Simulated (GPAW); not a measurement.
# Ballistic transport through a Sn chain with a Ti atom on top of one atom, from relaxation to T(E)

How well does a Sn chain with a Ti atom on top of one atom conduct once its atoms have relaxed, and how much do cheaper levels lose?

Program: GPAW 26.7.0. Level of theory: GPAW LCAO, PAW setups; relaxation of the junction within the symmetry of its start, lead ends held, in the first sound run; inputs show where later runs differ. Results are calculated unless marked as measured.

### 1. Set-up

The cell holds 14 atoms: 13 Sn and 1 Ti. Its edges and angles: a = 9.000 Å, b = 9.000 Å, c = 35.750 Å, α = 90.0°, β = 90.0°, γ = 90.0°. Regions: left lead, 6 atoms (6 Sn); channel, 2 atoms (1 Sn and 1 Ti); right lead, 6 atoms (6 Sn). Vacuum lies along a and b. The structure is stacked along c, and the current runs across the ab planes.

As a file:

```cif
data_structure
_symmetry_space_group_name_H-M 'P 1'
_symmetry_Int_Tables_number 1
_cell_length_a 9.0000
_cell_length_b 9.0000
_cell_length_c 35.7500
_cell_angle_alpha 90.000
_cell_angle_beta 90.000
_cell_angle_gamma 90.000
_cell_volume 2895.75
loop_
_atom_site_label
_atom_site_type_symbol
_atom_site_fract_x
_atom_site_fract_y
_atom_site_fract_z
_atom_site_occupancy
Sn1 Sn 0.50000 0.50000 0.03846 1
Sn2 Sn 0.50000 0.50000 0.11538 1
Sn3 Sn 0.50000 0.50000 0.19231 1
Sn4 Sn 0.50000 0.50000 0.26923 1
Sn5 Sn 0.50000 0.50000 0.34615 1
Sn6 Sn 0.50000 0.50000 0.42308 1
Sn7 Sn 0.50000 0.50000 0.50000 1
Ti8 Ti 0.76524 0.50000 0.50000 1
Sn9 Sn 0.50000 0.50000 0.57692 1
Sn10 Sn 0.50000 0.50000 0.65385 1
Sn11 Sn 0.50000 0.50000 0.73077 1
Sn12 Sn 0.50000 0.50000 0.80769 1
Sn13 Sn 0.50000 0.50000 0.88462 1
Sn14 Sn 0.50000 0.50000 0.96154 1
```

### 2. Relaxing the atoms

Transmission follows bond lengths closely, so the atoms between the held lead ends are relaxed first, within whatever symmetry the start has.

File run.py:

```python
import json
from ase import Atoms
from ase.constraints import FixAtoms
from ase.optimize import BFGS
from gpaw import GPAW, FermiDirac

device = Atoms(
    ['Sn', 'Sn', 'Sn', 'Sn', 'Sn', 'Sn', 'Sn', 'Ti', 'Sn', 'Sn', 'Sn', 'Sn', 'Sn', 'Sn'],
    positions=[
        [4.50000, 4.50000, 1.37500],
        [4.50000, 4.50000, 4.12500],
        [4.50000, 4.50000, 6.87500],
        [4.50000, 4.50000, 9.62500],
        [4.50000, 4.50000, 12.37500],
        [4.50000, 4.50000, 15.12500],
        [4.50000, 4.50000, 17.87500],
        [6.88720, 4.50000, 17.87500],
        [4.50000, 4.50000, 20.62500],
        [4.50000, 4.50000, 23.37500],
        [4.50000, 4.50000, 26.12500],
        [4.50000, 4.50000, 28.87500],
        [4.50000, 4.50000, 31.62500],
        [4.50000, 4.50000, 34.37500]],
    cell=[[9.0, 0.0, 0.0], [0.0, 9.0, 0.0], [0.0, 0.0, 35.75]],
    pbc=True)

device.set_constraint(FixAtoms([0, 1, 2, 3, 4, 9, 10, 11, 12, 13]))
device.calc = GPAW(mode='lcao', basis='dzp', xc='PBE', h=0.18,
                   kpts={'size': (1, 1, 2), 'gamma': True},
                   symmetry={'tolerance': 1e-3, 'extra_ids': [1, 1, 1, 1, 1, 0, 0, 0, 0, 1, 1, 1, 1, 1]},
                   occupations=FermiDirac(0.1), maxiter=250,
                   mixer=dict(beta=0.1, nmaxold=8, weight=100.0),
                   convergence=dict(density=0.0001), txt='relax.txt')
path = []
opt = BFGS(device, maxstep=0.15)
opt.attach(lambda: path.append((device.get_potential_energy(), device.positions.tolist(), device.get_forces().tolist())))
relaxed = bool(opt.run(fmax=0.05, steps=50))
json.dump(dict(relaxed=relaxed, path=path, positions=device.positions.tolist(), moments=device.get_magnetic_moments().tolist(),
               forces=device.get_forces(apply_constraint=False).tolist()), open('result.json', 'w'))
```

On the command line:

```bash
> OMP_NUM_THREADS=1 OPENBLAS_NUM_THREADS=1 python run.py
```

Log:

```text
Step          Energy          fmax
BFGS:    0      -32.492782        2.903917
BFGS:    1      -32.637301        1.890776
BFGS:    2      -32.760793        0.782504
BFGS:    3      -32.802659        0.716837
BFGS:    4      -32.859535        1.206974
BFGS:    5      -32.974609        1.729432
BFGS:    6      -33.101826        1.965665
BFGS:    7      -33.237475        2.078695
BFGS:    8      -33.366140        2.093565
BFGS:    9      -33.474526        2.048292
BFGS:   10      -33.553753        1.981040
BFGS:   11      -33.626032        1.933410
BFGS:   12      -33.890852        1.884625
BFGS:   13      -34.181511        1.856749
BFGS:   14      -34.476724        1.720763
BFGS:   15      -34.733431        0.947096
BFGS:   16      -34.814605        0.618404
BFGS:   17      -34.846707        0.392019
BFGS:   18      -34.849224        0.402889
BFGS:   19      -34.852658        0.410603
BFGS:   20      -34.862597        0.393164
BFGS:   21      -34.874954        0.319865
BFGS:   22      -34.888599        0.117625
BFGS:   23      -34.892841        0.041937
```

The job ended after 18 min (1 thread of Arm Neoverse V2, shared host; peak memory 1.6 GiB).

Relaxation path (22 of 24):

```csv
step,energy less that of the first step (eV),largest force (eV/Å)
1,0.0000,2.9039
2,-0.1349,1.8908
3,-0.2446,0.7825
4,-0.2797,0.7168
5,-0.3288,1.2070
6,-0.4327,1.7294
8,-0.6896,2.0787
9,-0.8292,2.0936
10,-0.9574,2.0483
11,-1.0573,1.9810
12,-1.1429,1.9334
13,-1.4437,1.8846
14,-1.7672,1.8567
15,-2.0824,1.7208
16,-2.3404,0.9471
17,-2.4117,0.6184
19,-2.4483,0.4029
20,-2.4517,0.4106
21,-2.4623,0.3932
22,-2.4763,0.3199
23,-2.4942,0.1176
24,-2.5019,0.0419
```

The atoms that moved most (Å):

```csv
atom,dx,dy,dz,length
Sn7,-0.989,0.000,0.000,0.989
Sn9,0.809,0.000,-0.241,0.844
Sn6,0.809,0.000,0.241,0.844
Ti8,-0.663,0.000,0.000,0.663
```

The relaxed structure:

```cif
data_structure
_symmetry_space_group_name_H-M 'P 1'
_symmetry_Int_Tables_number 1
_cell_length_a 9.0000
_cell_length_b 9.0000
_cell_length_c 35.7500
_cell_angle_alpha 90.000
_cell_angle_beta 90.000
_cell_angle_gamma 90.000
_cell_volume 2895.75
loop_
_atom_site_label
_atom_site_type_symbol
_atom_site_fract_x
_atom_site_fract_y
_atom_site_fract_z
_atom_site_occupancy
Sn1 Sn 0.50000 0.50000 0.03846 1
Sn2 Sn 0.50000 0.50000 0.11538 1
Sn3 Sn 0.50000 0.50000 0.19231 1
Sn4 Sn 0.50000 0.50000 0.26923 1
Sn5 Sn 0.50000 0.50000 0.34615 1
Sn6 Sn 0.58984 0.50000 0.42981 1
Sn7 Sn 0.39013 0.50000 0.50000 1
Ti8 Ti 0.69154 0.50000 0.50000 1
Sn9 Sn 0.58984 0.50000 0.57019 1
Sn10 Sn 0.50000 0.50000 0.65385 1
Sn11 Sn 0.50000 0.50000 0.73077 1
Sn12 Sn 0.50000 0.50000 0.80769 1
Sn13 Sn 0.50000 0.50000 0.88462 1
Sn14 Sn 0.50000 0.50000 0.96154 1
```

The relaxation lowered the energy of the cell by 2.50 eV (energies extrapolated to zero smearing; the optimiser's log prints free energies). The largest force left on a free atom is 0.042 eV/Å.

### 3. Double-zeta polarised basis

Localised orbitals split the wire into layers that couple to their neighbours alone, which is what the Green's function method needs; double zeta with polarisation is the usual level for numbers.

This step: GPAW LCAO, PAW setups; Landauer transmission from Green's functions with principal layers (ASE), zero bias (GPAW 26.7.0).

File run.py:

```python
import json
import numpy as np
from ase import Atoms
from ase.transport.calculators import TransportCalculator
from gpaw import GPAW, FermiDirac
from gpaw.lcao.tools import get_lcao_hamiltonian
from scipy.linalg import eigh

# The junction with lead layers at both ends, along the third cell vector
device = Atoms(
    ['Sn', 'Sn', 'Sn', 'Sn', 'Sn', 'Sn', 'Sn', 'Ti', 'Sn', 'Sn', 'Sn', 'Sn', 'Sn', 'Sn'],
    positions=[
        [4.50000, 4.50000, 1.37500],
        [4.50000, 4.50000, 4.12500],
        [4.50000, 4.50000, 6.87500],
        [4.50000, 4.50000, 9.62500],
        [4.50000, 4.50000, 12.37500],
        [5.30854, 4.50000, 15.36587],
        [3.51120, 4.50000, 17.87500],
        [6.22390, 4.50000, 17.87500],
        [5.30854, 4.50000, 20.38413],
        [4.50000, 4.50000, 23.37500],
        [4.50000, 4.50000, 26.12500],
        [4.50000, 4.50000, 28.87500],
        [4.50000, 4.50000, 31.62500],
        [4.50000, 4.50000, 34.37500]],
    cell=[[9.0, 0.0, 0.0], [0.0, 9.0, 0.0], [0.0, 0.0, 35.75]],
    pbc=True)

# One principal layer of the lead: the first 3 atoms of the device
lead = Atoms(
    ['Sn', 'Sn', 'Sn'],
    positions=[
        [4.50000, 4.50000, 1.37500],
        [4.50000, 4.50000, 4.12500],
        [4.50000, 4.50000, 6.87500]],
    cell=[[9.0, 0.0, 0.0], [0.0, 9.0, 0.0], [0.0, 0.0, 8.25]],
    pbc=True)

settings = dict(mode='lcao', basis='dzp', xc='PBE', h=0.2,
                occupations=FermiDirac(0.1), maxiter=250,
                mixer=dict(beta=0.1, nmaxold=8, weight=100.0),
                convergence=dict(density=0.0001))
energies = np.arange(-2, 2 + 1e-9, 0.025)
eta = 0.0001
n1, n2 = 1, 1
# k and -k transmit alike, so half of the mesh across the current serves
mesh = [(i, j) for i in range(n1) for j in range(n2) if (i, j) <= (-i % n1, -j % n2)]
weights = np.array([1 if (i, j) == (-i % n1, -j % n2) else 2 for i, j in mesh]) / (n1 * n2)

# [... helper functions left out ...]
fermi_lead = ground_state(lead, (1, 1, 14), 'lead.txt')
fermi_device = ground_state(device, (1, 1, 2), 'device.txt')
# [... loop over the mesh left out, but for ...]
        # Shift the lead onto the potential of the device's first layer
        shift = ((H[:, 0, 0] - H0[:, 0, 0]) / S0[0, 0]).real.mean()
# [...]
kT = 8.617333e-5 * 300
bias = [0.1, 0.2, 0.5, 1.0, 1.5, 2.0]
# [... integrals and printing left out ...]
```

Log:

```text
basis functions: device 328, principal layer 69
Fermi level: lead -2.9469 eV, device -2.7558 eV; lead shifted by -0.0001 eV
largest coupling past the next layer 3.84e-07 eV, largest misfit of the first layer 0.064 eV
  E-E_F (eV)   T (one spin)  [channel counts left out]
    -2.000    1.0150e-01
    -1.975    1.0548e-01
    -1.950    1.0945e-01
    -1.925    1.1338e-01
    -1.900    1.1723e-01
    -1.875    1.2097e-01
    -1.850    1.2457e-01
    -1.825    1.2797e-01
    -1.800    1.3113e-01
    -1.775    1.3398e-01
    -1.750    1.3646e-01
    -1.725    1.3849e-01
    -1.700    1.3998e-01
    -1.675    1.4084e-01
    -1.650    1.4096e-01
    -1.625    1.4022e-01
[...]
1.825    1.0307e+00
     1.850    1.0203e+00
     1.875    9.9897e-01
     1.900    9.6586e-01
     1.925    9.2169e-01
     1.950    8.6989e-01
     1.975    8.1686e-01
     2.000    7.7069e-01
conductance at 300 K: 1.2453 G0 a cell; thermopower -0.2572 uV/K
current from the zero-bias T(E) at 0.1 V: 9.6415 uA
current from the zero-bias T(E) at 0.2 V: 19.242 uA
current from the zero-bias T(E) at 0.5 V: 47.321 uA
current from the zero-bias T(E) at 1.0 V: 96.711 uA
current from the zero-bias T(E) at 1.5 V: 161.02 uA
current from the zero-bias T(E) at 2.0 V: 215.39 uA
```

Run time: 59 s. Hardware: 1 thread; peak memory 1.2 GiB.

This step gave:

* conductance: 1.245 G₀
* largest coupling past the next principal layer: 3.84e-7 eV
* largest misfit of the first principal layer: 0.06423 eV
* shift that aligns the lead: -9.58e-5 eV
* basis functions of the junction: 328
* basis functions of a principal layer: 69
* transmission at the Fermi level (one spin): 1.248

One spin. Transmission, zone mean against energy, zero at the Fermi level:

energy (eV), transmission, zone mean and a bar:
```
   -2.000       0.10 #
   -1.900       0.12 #
   -1.800       0.13 ##
   -1.700       0.14 ##
   -1.600       0.14 ##
   -1.500       0.12 #
   -1.400       0.07 #
   -1.300       0.01 
   -1.200       0.06 #
   -1.100       0.44 ######
   -1.000       0.79 ##########
   -0.900       0.93 ############
   -0.800       1.16 ###############
   -0.700       1.48 ###################
   -0.600       1.84 ########################
   -0.525       2.02 ###########################
   -0.500       1.96 ##########################
   -0.400       1.28 #################
   -0.300       1.00 #############
   -0.200       1.18 ###############
   -0.100       1.23 ################
    0.000       1.25 ################
    0.100       1.24 ################
    0.200       1.23 ################
    0.300       1.23 ################
    0.400       1.25 ################
    0.500       1.35 ##################
    0.550       1.43 ###################
    0.600       1.38 ##################
    0.700       1.95 ##########################
    0.775       2.29 ##############################
    0.800       2.19 #############################
    0.900       1.67 ######################
    1.000       1.41 ##################
    1.100       1.22 ################
    1.200       1.03 #############
    1.300       0.92 ############
    1.400       0.87 ###########
    1.500       0.88 ###########
    1.600       0.92 ############
    1.700       0.99 #############
    1.800       1.03 #############
    1.900       0.97 #############
    2.000       0.77 ##########
```

Not self-consistent under bias; the bias window is split evenly. The current through one cell, from the zero-bias transmission by bias:

```csv
bias (V),"current through one cell, from the zero-bias transmission (μA)"
0.100,9.64
0.200,19.2
0.500,47.3
1.000,96.7
1.500,161
2.000,215
```

Table of transmission of the three most open eigenchannels by energy, zero at the Fermi level:

```csv
energy (eV),channel 1,channel 2,channel 3
-2.000,0.101,0,0
-1.900,0.117,0,0
-1.800,0.131,0,0
-1.700,0.140,0,0
-1.600,0.138,0,0
-1.500,0.119,0,0
-1.400,0.0713,0,0
-1.300,0.00824,0,0
-1.200,0.0628,0,0
-1.100,0.438,0,0
-1.000,0.791,0,0
-0.900,0.929,3.9e-12,3.3e-12
-0.800,0.961,0.194,0.00316
-0.700,0.947,0.493,0.0432
-0.600,0.939,0.820,0.0807
-0.500,0.935,0.897,0.129
-0.400,0.526,0.492,0.258
-0.300,0.714,0.267,0.0220
-0.200,0.877,0.181,0.125
-0.100,0.902,0.192,0.139
0.000,0.902,0.234,0.112
0.100,0.895,0.253,0.0935
0.200,0.888,0.258,0.0825
0.300,0.885,0.258,0.0811
0.400,0.893,0.264,0.0939
0.500,0.932,0.278,0.136
0.600,0.821,0.292,0.265
0.700,0.941,0.698,0.314
0.800,0.993,0.889,0.313
0.900,0.993,0.404,0.274
1.000,0.996,0.225,0.189
1.100,0.961,0.166,0.0917
1.200,0.835,0.149,0.0429
1.300,0.731,0.153,0.0314
1.400,0.663,0.175,0.0341
1.500,0.619,0.216,0.0438
1.600,0.585,0.276,0.0588
1.700,0.559,0.347,0.0790
1.800,0.540,0.388,0.104
1.900,0.526,0.304,0.135
2.000,0.519,0.172,0.0797
```

Couplings past the next layer reach 3.8e-7 eV, small enough to drop; the matrix elements of the cell's first layer differ from the bulk lead's by up to 0.064 eV. That layer keeps its own values in the calculation, and only beyond it is the lead taken as perfect. The Fermi levels of lead and junction count from different zeros of potential, one for each periodic cell; with both set to zero, the small remaining shift is what aligns them. By hand: G = 1.245 × 77.48 μS = 96.5 μS, a resistance of 10.4 kΩ; at 0.1 V a linear junction would pass 9.65 μA, and the integral over the bias window gives 9.64 μA.

### 4. GPAW, szp: basis = "szp(dzp)"

One radial function a shell plus polarisation makes the matrices smaller; the question is what that costs.

run.py: that of step 3 with these lines changed.

```diff
@@ -39,3 +39,3 @@
 
-settings = dict(mode='lcao', basis='dzp', xc='PBE', h=0.2,
+settings = dict(mode='lcao', basis='szp(dzp)', xc='PBE', h=0.2,
                 occupations=FermiDirac(0.1), maxiter=250,
```

Log:

```text
basis functions: device 198, principal layer 42
Fermi level: lead -3.2113 eV, device -2.9611 eV; lead shifted by -0.0083 eV
largest coupling past the next layer 3.63e-07 eV, largest misfit of the first layer 0.066 eV
  E-E_F (eV)   T (one spin)  [channel counts left out]
    -2.000    1.1726e-01
    -1.975    1.2151e-01
    -1.950    1.2570e-01
    -1.925    1.2982e-01
    -1.900    1.3382e-01
    -1.875    1.3767e-01
    -1.850    1.4132e-01
    -1.825    1.4473e-01
    -1.800    1.4785e-01
    -1.775    1.5060e-01
    -1.750    1.5293e-01
    -1.725    1.5476e-01
    -1.700    1.5601e-01
    -1.675    1.5657e-01
    -1.650    1.5635e-01
    -1.625    1.5522e-01
[...]
1.825    9.9365e-01
     1.850    1.0003e+00
     1.875    9.9894e-01
     1.900    9.8727e-01
     1.925    9.6328e-01
     1.950    9.2587e-01
     1.975    8.7577e-01
     2.000    8.1669e-01
conductance at 300 K: 1.2366 G0 a cell; thermopower 0.02627 uV/K
current from the zero-bias T(E) at 0.1 V: 9.5738 uA
current from the zero-bias T(E) at 0.2 V: 19.103 uA
current from the zero-bias T(E) at 0.5 V: 46.889 uA
current from the zero-bias T(E) at 1.0 V: 97.543 uA
current from the zero-bias T(E) at 1.5 V: 158.34 uA
current from the zero-bias T(E) at 2.0 V: 211.37 uA
```

The job ended after 40 s (1 thread; peak memory 1.2 GiB).

This step gave:

```yaml
conductance: 1.237 G₀
largest_coupling_past_the_next_principal_layer: 3.63e-7 eV
largest_misfit_of_the_first_principal_layer: 0.06569 eV
shift_that_aligns_the_lead: -0.008266 eV
basis_functions_of_the_junction: 198
basis_functions_of_a_principal_layer: 42
transmission_at_the_fermi_level_one_spin: 1.239
```

One spin. The transmission, zone mean by energy, zero at the Fermi level:

```csv
energy (eV),"transmission, zone mean"
-2.000,0.117
-1.800,0.148
-1.600,0.153
-1.400,0.0823
-1.200,0.0392
-1.000,0.751
-0.800,0.973
-0.600,1.79
-0.525,2.06
-0.400,1.52
-0.200,1.18
0.000,1.24
0.200,1.21
0.400,1.22
0.575,1.45
0.600,0.509
0.775,2.26
0.800,2.20
1.000,1.39
1.200,1.05
1.400,0.835
1.600,0.842
1.800,0.981
1.850,1.00
2.000,0.817
```

Not self-consistent under bias; the bias window is split evenly. Current through one cell, from the zero-bias transmission against bias:

```csv
bias (V),"current through one cell, from the zero-bias transmission (μA)"
0.100,9.57
0.200,19.1
0.500,46.9
1.000,97.5
1.500,158
2.000,211
```

Table of transmission of the three most open eigenchannels by energy, zero at the Fermi level:

```csv
energy (eV),channel 1,channel 2,channel 3
-2.000,0.117,0,0
-1.900,0.134,0,0
-1.800,0.148,0,0
-1.700,0.156,0,0
-1.600,0.153,0,0
-1.500,0.131,0,0
-1.400,0.0823,0,0
-1.300,0.0146,0,0
-1.200,0.0392,0,0
-1.100,0.371,0,0
-1.000,0.751,0,0
-0.900,0.919,1.6e-12,1.5e-12
-0.800,0.973,3.0e-6,3.0e-8
-0.700,0.962,0.420,0.0404
-0.600,0.962,0.748,0.0813
-0.500,0.983,0.942,0.127
-0.400,0.715,0.570,0.231
-0.300,0.656,0.303,0.00966
-0.200,0.849,0.201,0.126
-0.100,0.877,0.198,0.153
0.000,0.877,0.241,0.121
0.100,0.870,0.259,0.0987
0.200,0.864,0.260,0.0843
0.300,0.864,0.256,0.0799
0.400,0.873,0.257,0.0888
0.500,0.904,0.264,0.123
0.600,0.277,0.230,0.00268
0.700,0.923,0.610,0.288
0.800,0.989,0.930,0.285
0.900,0.994,0.403,0.255
1.000,0.987,0.210,0.188
1.100,0.991,0.148,0.0986
1.200,0.882,0.130,0.0387
1.300,0.751,0.132,0.0199
1.400,0.667,0.151,0.0176
1.500,0.606,0.187,0.0219
1.600,0.565,0.246,0.0304
1.700,0.535,0.328,0.0429
1.800,0.512,0.410,0.0598
1.900,0.494,0.412,0.0815
2.000,0.480,0.228,0.109
```

The conductance, 1.24 G₀, lies 0.7 % below that of the dzp run.

### 5. GPAW, sz: basis = "sz(dzp)"

One function for each valence shell of the setup, as for a first survey of a large system.

run.py: that of step 4 with these lines changed.

```diff
@@ -39,3 +39,3 @@
 
-settings = dict(mode='lcao', basis='szp(dzp)', xc='PBE', h=0.2,
+settings = dict(mode='lcao', basis='sz(dzp)', xc='PBE', h=0.2,
                 occupations=FermiDirac(0.1), maxiter=250,
```

Log:

```text
basis functions: device 130, principal layer 27
Fermi level: lead -3.0929 eV, device -2.8685 eV; lead shifted by 0.0057 eV
largest coupling past the next layer 4.07e-07 eV, largest misfit of the first layer 0.082 eV
  E-E_F (eV)   T (one spin)  [channel counts left out]
    -2.000    9.7839e-02
    -1.975    1.0124e-01
    -1.950    1.0454e-01
[...]
1.975    8.3755e-01
     2.000    8.0295e-01
conductance at 300 K: 1.2529 G0 a cell; thermopower -0.8576 uV/K
current from the zero-bias T(E) at 0.1 V: 9.6988 uA
current from the zero-bias T(E) at 0.2 V: 19.344 uA
current from the zero-bias T(E) at 0.5 V: 47.145 uA
current from the zero-bias T(E) at 1.0 V: 99.519 uA
current from the zero-bias T(E) at 1.5 V: 161.73 uA
current from the zero-bias T(E) at 2.0 V: 214.91 uA
```

Run time: 31 s. Hardware: 1 thread; peak memory 1.1 GiB.

This step gave:

| Property | Result |
| --- | --- |
| conductance | 1.253 G₀ |
| largest coupling past the next principal layer | 4.07e-7 eV |
| largest misfit of the first principal layer | 0.08163 eV |
| shift that aligns the lead | 0.005747 eV |
| basis functions of the junction | 130 |
| basis functions of a principal layer | 27 |
| transmission at the Fermi level (one spin) | 1.256 |

One spin. Transmission, zone mean against energy, zero at the Fermi level:

```csv
energy (eV),"transmission, zone mean"
-2.000,0.0978
-1.800,0.120
-1.600,0.113
-1.400,0.0326
-1.200,0.175
-1.000,0.883
-0.800,1.25
-0.600,1.92
-0.525,2.09
-0.400,1.62
-0.200,1.13
0.000,1.26
0.200,1.25
0.400,1.29
0.525,1.40
0.600,0.827
0.775,2.25
0.800,2.15
1.000,1.24
1.200,1.10
1.400,0.770
1.600,0.716
1.800,0.818
2.000,0.803
```

The conductance, 1.25 G₀, lies 0.6 % above that of the dzp run.

(Part 1 of 2 ends here.)

[Logs are printed without paths, hosts, clocks, repeated set-up lines and the standing remarks that a program may print on its own settings, such as how far it seeks lower states.]

[Hosts, paths, dates, database ids (printed as entryN), source tags and the programs' standing remarks are cut or masked in the printed files.]
